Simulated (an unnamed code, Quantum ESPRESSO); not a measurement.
# Ballistic transmission: Be chain with a S atom bridging one bond, part 2 of 4

Wanted: the transmission near the Fermi level and the conductance of this junction: Be chain with a S atom bridging one bond.

Quantum ESPRESSO 7.5; plane-wave DFT, PBE, GBRV ultrasoft pseudopotentials; cross-check by the unnamed code with PAW datasets.

So far. Step 2 (Ground state): The run needed 22 iterations to bring the estimated error under 1e-07 Ry; the largest force on any atom, held or free, is 1.91 eV/Å.

**3. The open system**

Level of this step: transmission by pwcond, lead and junction from one cell; plane-wave DFT, PBE, GBRV ultrasoft pseudopotentials (Quantum ESPRESSO).

prefixt takes both regions from one run: the lead from 0 to bdl, the scattering region from bdl to bds (units of alat). ikind = 1 puts the same lead on both sides. The program's T_tot counts both spins in a run without spin; the tables below give T per spin.

Input file cond.in:

```
&inputcond
  outdir = './out'
  prefixt = 'scf'
  tran_file = 'cond.dat'
  bdl = 0.5733333333
  bds = 2.8933333333
  ikind = 1
  ewind = 4.0
  epsproj = 1e-05
  nz1 = 7
  energy0 = 2.0
  denergy = -0.1
/
1
  0.00000000 0.00000000 1.00000000
41
```

Run with:

```
OMP_NUM_THREADS=1 mpirun -n 2 pwcond.x -in cond.in > cond.out
```

The program printed:

```text
[banner, memory and clock lines left out]
Program PWCOND v.7.5 starts

          URL

     ./out/scf.save/

     IMPORTANT: XC functional enforced from input :
     Exchange-correlation= PBE
                           (   1   4   3   4   0   0   0)
     Any further DFT definition will be discarded
     Please, verify this is what you really want

     negative rho (up, down):  1.054E-02 0.000E+00
     Reading collected, re-writing distributed wavefunctions

===== INPUT FILE containing all the regions =====

     GEOMETRY:

     lattice parameter (alat)  =      14.1729  a.u.
     the volume                =    8237.1858 (a.u.)^3
     the cross section         =     200.8724 (a.u.)^2
     l of the unit cell        =       2.8933 (alat)
     number of atoms/cell      =           11
     number of atomic types    =            2

     crystal axes: (cart. coord. in units of alat)
               a(1) = (  1.0000  0.0000  0.0000 )
               a(2) = (  0.0000  1.0000  0.0000 )
               a(3) = (  0.0000  0.0000  2.8933 )

   Cartesian axes

     site n.     atom                  positions (alat units)
          1        Be     tau(  1)=(  0.5000  0.5000  2.8933  )
          2        Be     tau(  2)=(  0.5000  0.5000  0.2867  )
          3        Be     tau(  3)=(  0.5000  0.5000  0.5733  )
          4        Be     tau(  4)=(  0.5000  0.5000  0.8600  )
          5        Be     tau(  5)=(  0.5000  0.5000  1.1467  )
          6        S      tau(  6)=(  0.7132  0.5000  1.3033  )
          7        Be     tau(  7)=(  0.5000  0.5000  1.4600  )
          8        Be     tau(  8)=(  0.5000  0.5000  1.7467  )
          9        Be     tau(  9)=(  0.5000  0.5000  2.0333  )
         10        Be     tau( 10)=(  0.5000  0.5000  2.3200  )
         11        Be     tau( 11)=(  0.5000  0.5000  2.6067  )

     nr1s                      =           54
     nr2s                      =           54
     nr3s                      =          160
     nr1sx                     =           54
     nr2sx                     =           54
     nr3sx                     =          160
     nr1                       =           60
     nr2                       =           60
     nr3                       =          180
     nr1x                      =           60
     nr2x                      =           60
     nr3x                      =          180

 _______________________________
  Radii of nonlocal spheres:

     type       ibeta     ang. mom.          radius (alat units)
       Be         1         0                    0.1141
       Be         2         0                    0.1141
       Be         3         0                    0.1141
       Be         4         1                    0.1141
       Be         5         1                    0.1141
       Be         6         2                    0.1141
       S          1         0                    0.1064
       S          2         0                    0.1064
       S          3         1                    0.1064
       S          4         1                    0.1064
       S          5         2                    0.1064
       S          6         2                    0.1064
----- General information -----

--- T calc. with identical leads (ikind=1) ---

     nrx                       =           54
     nry                       =           54
     nz1                       =            7

     energy0               =         2.0E+00
     denergy               =        -1.0E-01
     nenergy               =         41
     ecut2d                =         3.4E+01
     ewind                 =         4.0E+00
     epsproj               =         1.0E-05

     number of k_|| points=    1
                       cryst. coord.
        k(    1) = (   0.0000000   0.0000000), wk =   1.0000000
----- Information about left/right lead -----

     nocros                   =           14
     noins                    =           14
     norb                     =           42
     norbf                    =          144
     nrz                      =           32

      iorb      type   ibeta   ang. mom.   m       position (alat)
        1        1       1        0        1   taunew(   1)=(  0.5000  0.5000  0.0000)
        2        1       2        0        1   taunew(   2)=(  0.5000  0.5000  0.0000)
        3        1       3        0        1   taunew(   3)=(  0.5000  0.5000  0.0000)
        4        1       4        1        1   taunew(   4)=(  0.5000  0.5000  0.0000)
        5        1       4        1        2   taunew(   5)=(  0.5000  0.5000  0.0000)
        6        1       4        1        3   taunew(   6)=(  0.5000  0.5000  0.0000)
        7        1       5        1        1   taunew(   7)=(  0.5000  0.5000  0.0000)
        8        1       5        1        2   taunew(   8)=(  0.5000  0.5000  0.0000)
        9        1       5        1        3   taunew(   9)=(  0.5000  0.5000  0.0000)
       10        1       6        2        1   taunew(  10)=(  0.5000  0.5000  0.0000)
       11        1       6        2        2   taunew(  11)=(  0.5000  0.5000  0.0000)
       12        1       6        2        3   taunew(  12)=(  0.5000  0.5000  0.0000)
       13        1       6        2        4   taunew(  13)=(  0.5000  0.5000  0.0000)
       14        1       6        2        5   taunew(  14)=(  0.5000  0.5000  0.0000)
       15        1       1        0        1   taunew(  15)=(  0.5000  0.5000  0.2867)
       16        1       2        0        1   taunew(  16)=(  0.5000  0.5000  0.2867)
       17        1       3        0        1   taunew(  17)=(  0.5000  0.5000  0.2867)
       18        1       4        1        1   taunew(  18)=(  0.5000  0.5000  0.2867)
       19        1       4        1        2   taunew(  19)=(  0.5000  0.5000  0.2867)
       20        1       4        1        3   taunew(  20)=(  0.5000  0.5000  0.2867)
       21        1       5        1        1   taunew(  21)=(  0.5000  0.5000  0.2867)
       22        1       5        1        2   taunew(  22)=(  0.5000  0.5000  0.2867)
       23        1       5        1        3   taunew(  23)=(  0.5000  0.5000  0.2867)
       24        1       6        2        1   taunew(  24)=(  0.5000  0.5000  0.2867)
       25        1       6        2        2   taunew(  25)=(  0.5000  0.5000  0.2867)
       26        1       6        2        3   taunew(  26)=(  0.5000  0.5000  0.2867)
       27        1       6        2        4   taunew(  27)=(  0.5000  0.5000  0.2867)
       28        1       6        2        5   taunew(  28)=(  0.5000  0.5000  0.2867)
       29        1       1        0        1   taunew(  29)=(  0.5000  0.5000  0.5733)
       30        1       2        0        1   taunew(  30)=(  0.5000  0.5000  0.5733)
[...]
119        1       3        0        1   taunew( 119)=(  0.5000  0.5000  2.0333)
      120        1       4        1        1   taunew( 120)=(  0.5000  0.5000  2.0333)
      121        1       4        1        2   taunew( 121)=(  0.5000  0.5000  2.0333)
      122        1       4        1        3   taunew( 122)=(  0.5000  0.5000  2.0333)
      123        1       5        1        1   taunew( 123)=(  0.5000  0.5000  2.0333)
      124        1       5        1        2   taunew( 124)=(  0.5000  0.5000  2.0333)
      125        1       5        1        3   taunew( 125)=(  0.5000  0.5000  2.0333)
      126        1       6        2        1   taunew( 126)=(  0.5000  0.5000  2.0333)
      127        1       6        2        2   taunew( 127)=(  0.5000  0.5000  2.0333)
      128        1       6        2        3   taunew( 128)=(  0.5000  0.5000  2.0333)
      129        1       6        2        4   taunew( 129)=(  0.5000  0.5000  2.0333)
      130        1       6        2        5   taunew( 130)=(  0.5000  0.5000  2.0333)
      131        1       1        0        1   taunew( 131)=(  0.5000  0.5000  2.3200)
      132        1       2        0        1   taunew( 132)=(  0.5000  0.5000  2.3200)
      133        1       3        0        1   taunew( 133)=(  0.5000  0.5000  2.3200)
      134        1       4        1        1   taunew( 134)=(  0.5000  0.5000  2.3200)
      135        1       4        1        2   taunew( 135)=(  0.5000  0.5000  2.3200)
      136        1       4        1        3   taunew( 136)=(  0.5000  0.5000  2.3200)
      137        1       5        1        1   taunew( 137)=(  0.5000  0.5000  2.3200)
      138        1       5        1        2   taunew( 138)=(  0.5000  0.5000  2.3200)
      139        1       5        1        3   taunew( 139)=(  0.5000  0.5000  2.3200)
      140        1       6        2        1   taunew( 140)=(  0.5000  0.5000  2.3200)
      141        1       6        2        2   taunew( 141)=(  0.5000  0.5000  2.3200)
      142        1       6        2        3   taunew( 142)=(  0.5000  0.5000  2.3200)
      143        1       6        2        4   taunew( 143)=(  0.5000  0.5000  2.3200)
      144        1       6        2        5   taunew( 144)=(  0.5000  0.5000  2.3200)
 ngper, shell number =          545          70
 ngper, n2d =          545         219
---  E-Ef =    2.0000000  k =    0.0000000   0.0000000
---  ie =          1  ik =          1
 Nchannels of the left tip =            2
 Right moving states:
   k1(2pi/a)   k2(2pi/a)   E-Ef (eV)
   0.4540766  -0.0000003   2.0000000
   0.4541864  -0.0000003   2.0000000
 Left moving states:
   k1(2pi/a)   k2(2pi/a)   E-Ef (eV)
  -0.4540766  -0.0000003   2.0000000
  -0.4541865  -0.0000003   2.0000000

 to transmit
 Band j to band i transmissions and reflections:
    j         i     |T_ij|^2    |R_ij|^2

    1 -->     1     0.05926     0.94074
    1 -->     2     0.00000     0.00000
   Total T_j, R_j =    0.05926  0.94074

    2 -->     1     0.00000     0.00000
    2 -->     2     0.00001     0.99999
   Total T_j, R_j =    0.00001  0.99999

E-Ef(ev), T(x2 spins) =    2.0000000   0.1185362
---  E-Ef =    1.9000000  k =    0.0000000   0.0000000
---  ie =          2  ik =          1
 Nchannels of the left tip =            2
 Right moving states:
   k1(2pi/a)   k2(2pi/a)   E-Ef (eV)
   0.4396775  -0.0000002   1.9000000
   0.4397920  -0.0000003   1.9000000
 Left moving states:
   k1(2pi/a)   k2(2pi/a)   E-Ef (eV)
  -0.4396775  -0.0000002   1.9000000
  -0.4397921  -0.0000003   1.9000000

 to transmit
 Band j to band i transmissions and reflections:
    j         i     |T_ij|^2    |R_ij|^2

    1 -->     1     0.05676     0.94324
    1 -->     2     0.00000     0.00000
   Total T_j, R_j =    0.05676  0.94324

    2 -->     1     0.00000     0.00000
    2 -->     2     0.00097     0.99903
   Total T_j, R_j =    0.00097  0.99903

E-Ef(ev), T(x2 spins) =    1.9000000   0.1154547
---  E-Ef =    1.8000000  k =    0.0000000   0.0000000
---  ie =          3  ik =          1
 Nchannels of the left tip =            2
 Right moving states:
   k1(2pi/a)   k2(2pi/a)   E-Ef (eV)
   0.4248111  -0.0000002   1.8000000
   0.4249305  -0.0000003   1.8000000
 Left moving states:
   k1(2pi/a)   k2(2pi/a)   E-Ef (eV)
  -0.4248111  -0.0000002   1.8000000
  -0.4249305  -0.0000003   1.8000000

 to transmit
 Band j to band i transmissions and reflections:
    j         i     |T_ij|^2    |R_ij|^2

    1 -->     1     0.05457     0.94543
    1 -->     2     0.00000     0.00000
   Total T_j, R_j =    0.05457  0.94543

    2 -->     1     0.00000     0.00000
    2 -->     2     0.00347     0.99653
   Total T_j, R_j =    0.00347  0.99653

E-Ef(ev), T(x2 spins) =    1.8000000   0.1160678
[... further energies and points left out ...]
---  E-Ef =   -1.8000000  k =    0.0000000   0.0000000
---  ie =         39  ik =          1
 Nchannels of the left tip =            1
 Right moving states:
   k1(2pi/a)   k2(2pi/a)   E-Ef (eV)
  -0.3826458   0.0000088  -1.8000000
 Left moving states:
   k1(2pi/a)   k2(2pi/a)   E-Ef (eV)
   0.3826465   0.0000088  -1.8000000

 to transmit
 Band j to band i transmissions and reflections:
    j         i     |T_ij|^2    |R_ij|^2

    1 -->     1     0.51163     0.48837
   Total T_j, R_j =    0.51163  0.48837

E-Ef(ev), T(x2 spins) =   -1.8000000   1.0232675
---  E-Ef =   -1.9000000  k =    0.0000000   0.0000000
---  ie =         40  ik =          1
 Nchannels of the left tip =            1
 Right moving states:
   k1(2pi/a)   k2(2pi/a)   E-Ef (eV)
  -0.3994949   0.0000087  -1.9000000
 Left moving states:
   k1(2pi/a)   k2(2pi/a)   E-Ef (eV)
   0.3994956   0.0000088  -1.9000000

 to transmit
 Band j to band i transmissions and reflections:
    j         i     |T_ij|^2    |R_ij|^2

    1 -->     1     0.49924     0.50076
   Total T_j, R_j =    0.49924  0.50076

E-Ef(ev), T(x2 spins) =   -1.9000000   0.9984798
---  E-Ef =   -2.0000000  k =    0.0000000   0.0000000
---  ie =         41  ik =          1
 Nchannels of the left tip =            1
 Right moving states:
   k1(2pi/a)   k2(2pi/a)   E-Ef (eV)
  -0.4165844   0.0000087  -2.0000000
 Left moving states:
   k1(2pi/a)   k2(2pi/a)   E-Ef (eV)
   0.4165851   0.0000087  -2.0000000

 to transmit
 Band j to band i transmissions and reflections:
    j         i     |T_ij|^2    |R_ij|^2

    1 -->     1     0.48799     0.51201
   Total T_j, R_j =    0.48799  0.51201

E-Ef(ev), T(x2 spins) =   -2.0000000   0.9759788
   T_tot     2.00000      0.11854E+00
   T_tot     1.90000      0.11545E+00
   T_tot     1.80000      0.11607E+00
   T_tot     1.70000      0.11849E+00
   T_tot     1.60000      0.12144E+00
   T_tot     1.50000      0.12430E+00
   T_tot     1.40000      0.12700E+00
   T_tot     1.30000      0.12965E+00
   T_tot     1.20000      0.13218E+00
   T_tot     1.10000      0.13420E+00
   T_tot     1.00000      0.13531E+00
   T_tot     0.90000      0.13606E+00
   T_tot     0.80000      0.13941E+00
   T_tot     0.70000      0.15307E+00
   T_tot     0.60000      0.19851E+00
   T_tot     0.50000      0.37616E+00
   T_tot     0.40000      0.15721E+01
   T_tot     0.30000      0.00000E+00
   T_tot     0.20000      0.00000E+00
   T_tot     0.10000      0.00000E+00
   T_tot    -0.00000      0.00000E+00
   T_tot    -0.10000      0.99523E+00
   T_tot    -0.20000      0.13995E+01
   T_tot    -0.30000      0.15143E+01
   T_tot    -0.40000      0.15351E+01
   T_tot    -0.50000      0.15151E+01
   T_tot    -0.60000      0.14758E+01
   T_tot    -0.70000      0.14280E+01
   T_tot    -0.80000      0.13783E+01
   T_tot    -0.90000      0.13302E+01
   T_tot    -1.00000      0.12857E+01
   T_tot    -1.10000      0.12452E+01
   T_tot    -1.20000      0.12081E+01
   T_tot    -1.30000      0.11737E+01
   T_tot    -1.40000      0.11410E+01
   T_tot    -1.50000      0.11096E+01
   T_tot    -1.60000      0.10793E+01
   T_tot    -1.70000      0.10504E+01
   T_tot    -1.80000      0.10233E+01
   T_tot    -1.90000      0.99848E+00
   T_tot    -2.00000      0.97598E+00

Note: The following floating-point exceptions are signalling: IEEE_UNDERFLOW_FLAG
Note: The following floating-point exceptions are signalling: IEEE_UNDERFLOW_FLAG
```

Numbers from this step:

| Property | Result |
| --- | --- |
| lead channels at the Fermi level, one spin | 0 |
| transmission at the Fermi level, one spin | 0 |
| conductance | 0 G₀ |

Per spin. Table of open channels by energy, zero at the Fermi level:

energy (eV), open channels and a bar:
```
    -2.00       1.00 ###############
    -1.90       1.00 ###############
    -1.80       1.00 ###############
    -1.70       1.00 ###############
    -1.60       1.00 ###############
    -1.50       1.00 ###############
    -1.40       1.00 ###############
    -1.20       1.00 ###############
    -1.10       1.00 ###############
    -1.00       1.00 ###############
    -0.90       1.00 ###############
    -0.80       1.00 ###############
    -0.70       1.00 ###############
    -0.60       1.00 ###############
    -0.50       1.00 ###############
    -0.40       1.00 ###############
    -0.30       1.00 ###############
    -0.20       1.00 ###############
    -0.10       1.00 ###############
     0.00       0.00 
     0.10       0.00 
     0.20       0.00 
     0.30       0.00 
     0.40       2.00 ##############################
     0.50       2.00 ##############################
     0.60       2.00 ##############################
     0.70       2.00 ##############################
     0.80       2.00 ##############################
     0.90       2.00 ##############################
     1.00       2.00 ##############################
     1.10       2.00 ##############################
     1.20       2.00 ##############################
     1.40       2.00 ##############################
     1.50       2.00 ##############################
     1.60       2.00 ##############################
     1.70       2.00 ##############################
     1.80       2.00 ##############################
     1.90       2.00 ##############################
     2.00       2.00 ##############################
```

Per spin. Table of transmission by energy, zero at the Fermi level:

| energy (eV) | transmission |
| --- | --- |
| -2.00 | 0.488 |
| -1.80 | 0.512 |
| -1.60 | 0.540 |
| -1.40 | 0.571 |
| -1.20 | 0.604 |
| -1.00 | 0.643 |
| -0.90 | 0.665 |
| -0.70 | 0.714 |
| -0.50 | 0.758 |
| -0.40 | 0.768 |
| -0.30 | 0.757 |
| -0.10 | 0.498 |
| 0.00 | 0 |
| 0.10 | 0 |
| 0.30 | 0 |
| 0.40 | 0.786 |
| 0.50 | 0.188 |
| 0.70 | 0.0765 |
| 0.90 | 0.0680 |
| 1.00 | 0.0677 |
| 1.20 | 0.0661 |
| 1.40 | 0.0635 |
| 1.60 | 0.0607 |
| 1.80 | 0.0580 |
| 2.00 | 0.0593 |

At no point does T exceed the number of channels.

(Continued in part 3 of 4.)

[Logs are printed without paths, hosts, clocks, repeated set-up lines and the standing remarks that a program may print on its own settings, such as how far it seeks lower states.]

[Hosts, paths, dates, database ids (printed as entryN), source tags and the programs' standing remarks are cut or masked in the printed files.]

[Maps of the electrostatic potential energy from the unnamed code leave out the sawtooth potential of an applied field or a dipole correction, so their vacuum need not be flat; planar profiles and work functions include it.]
